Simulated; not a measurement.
Computed results, one entry a study. Some values are withheld and marked by numbers in brackets.

Lattice dynamics of PbO (model cell, started as layered BN type). The structure is hexagonal, space group P6_3/mmc (No. 194). Conventional cell: a = 4.239 Å, b = 4.239 Å, c = 5.243 Å, α = 90.00°, β = 90.00°, γ = 120.00°. Nearest to Pb lie 5 O at 2.45 to 2.62 Å. Nearest to O lie 5 Pb at 2.45 to 2.62 Å. Farther neighbours and most contacts between anions are not listed. The calculation used DFT PBEsol, scalar-relativistic, plane waves, PAW; PAW set soft_1, with cutoff 420 eV, 9×9×4 k-mesh, 3×3×2 q-mesh, fixed occupations, PAW set soft 1 in one of its runs. The space group (within 0.01 Å) is P6_3/mmc and the volume per atom is 20.4 Å³. The gap on the k-mesh is 1.20 eV, the highest optical mode at the zone centre (no LO-TO term) is 247 cm⁻¹ and the top of the zone-centre spectrum with the field is [1]. The lowest optical zone-centre mode is -205 cm⁻¹, the mean high-frequency dielectric constant is 9.08 and the largest Born charge (third of the trace) is 2.81 e. The lowest mode on the q mesh (acoustic modes at Γ apart) is -205 cm⁻¹, the highest frequency on the path or at a solved wavevector is 356 cm⁻¹ and for “imaginary modes on the 3×3×2 q mesh” the answer is yes. It took 2 runs, 12 min in all on 4 threads of Arm Neoverse V1, shared host (the runs of this entry). The structure was built from a prototype and need not be the compound's stable phase. The program's warnings: phonon interpolation lacks quadrupole term and vibrations at or below zero. The program warns that the interpolation holds no quadrupole term, so branches close to Γ can be off in this crystal. Spin-orbit coupling is left out, which can matter for the heavy elements here. The PAW files were made for PBE and serve the other functionals too. The starting cell was built on a prototype and not taken from a measurement, so the phase need not exist. With the field response the log warns that the k mesh is coarse for the force constants too, so the frequencies may not be converged. These are harmonic frequencies at zero temperature: anharmonic shifts, linewidths and thermal expansion are left out.

```
Pb O
1.0
     4.23926    0.00000    0.00000
    -2.11963    3.67130    0.00000
     0.00000    0.00000    5.24323
Pb O
2 2
Direct
  0.33333 0.66667 0.25000
  0.66667 0.33333 0.75000
  0.66667 0.33333 0.25000
  0.33333 0.66667 0.75000
```

Q: Give the missing entries.

[1] top of the zone-centre spectrum with the field (PbO (model cell, started as layered BN type)): 344 cm⁻¹. With the macroscopic field of the longitudinal modes the top of the zone-centre spectrum lies at 344 cm⁻¹, against 247 cm⁻¹ without it.

[Logs are printed without paths, hosts, clocks, repeated set-up lines and the standing remarks that a program may print on its own settings, such as how far it seeks lower states.]

[Hosts, paths, dates, database ids (printed as entryN), source tags and the programs' standing remarks are cut or masked in the printed files.]
